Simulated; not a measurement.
Computed results, one entry a study.

### A hypothetical structure for TaTiSe2S2

Symmetry: R3m, No. 160, trigonal system. The conventional cell has a = 3.434 Å, b = 3.434 Å, c = 40.581 Å, α = 90.00°, β = 90.00°, γ = 120.00°. Ta has 6 S at 2.49 Å nearest. Nearest to Se lie 3 Ti at 2.57 Å. Se has 3 Ti at 2.57 Å nearest. Nearest to Ti lie 6 Se at 2.57 Å. Nearest to S lie 3 Ta at 2.49 Å. Nearest to S lie 3 Ta at 2.49 Å. Farther neighbours and most contacts between anions are not listed.

```xyz
6
Lattice="1.7172 0.9914 13.5269 -1.7172 0.9914 13.5269 0.0000 -1.9829 13.5269" Properties=species:S:1:pos:R:3 pbc="T T T"
Ta    0.0000    0.0000    3.3703
Se    0.0000    0.0000   25.3251
Se    0.0000    0.0000   22.0623
Ti    0.0000    0.0000   37.2216
S     0.0000    0.0000   31.9343
S     0.0000    0.0000   15.3876
```

```yaml
method: DFT, PBE, plane-wave PAW, files of the set soft_1, scalar-relativistic, no spin, cell and ions relaxed at zero pressure; PAW set soft_1 (and 1 further level or step)
program: unnamed code
settings_of_one_run: cutoff 420 eV, 9×9×9 k-mesh, Fermi-Dirac occupations, smearing width 0.05 eV, PAW set soft 1
cost: 2 runs, 2.1 min in all on 4 threads of Arm Neoverse V2, shared host (the runs of this entry)
notes: This run has no spin polarisation although its electron count is odd. Bands cross the Fermi level, so it is a metal or semimetal at this level. The electron count is odd, which forces that without spin polarisation or a larger cell. Spin-orbit coupling is left out, which can matter for elements this heavy. The runs have no spin, and magnetism wasn’t tested.
space_group_relaxed: R3m
conventional_cell: a = 3.434, b = 3.434, c = 40.581 Å; α = 90.0°, β = 90.0°, γ = 120.0°
volume_per_atom: 23.03 Å³ (guess 21.36)
```

TaTiSe2S2 relaxes to R3m with a = 3.434, b = 3.434 and c = 40.581 Å. The guessed volume was 7 % too small.

[Logs are printed without paths, hosts, clocks, repeated set-up lines and the standing remarks that a program may print on its own settings, such as how far it seeks lower states.]

[Hosts, paths, dates, database ids (printed as entryN), source tags and the programs' standing remarks are cut or masked in the printed files.]
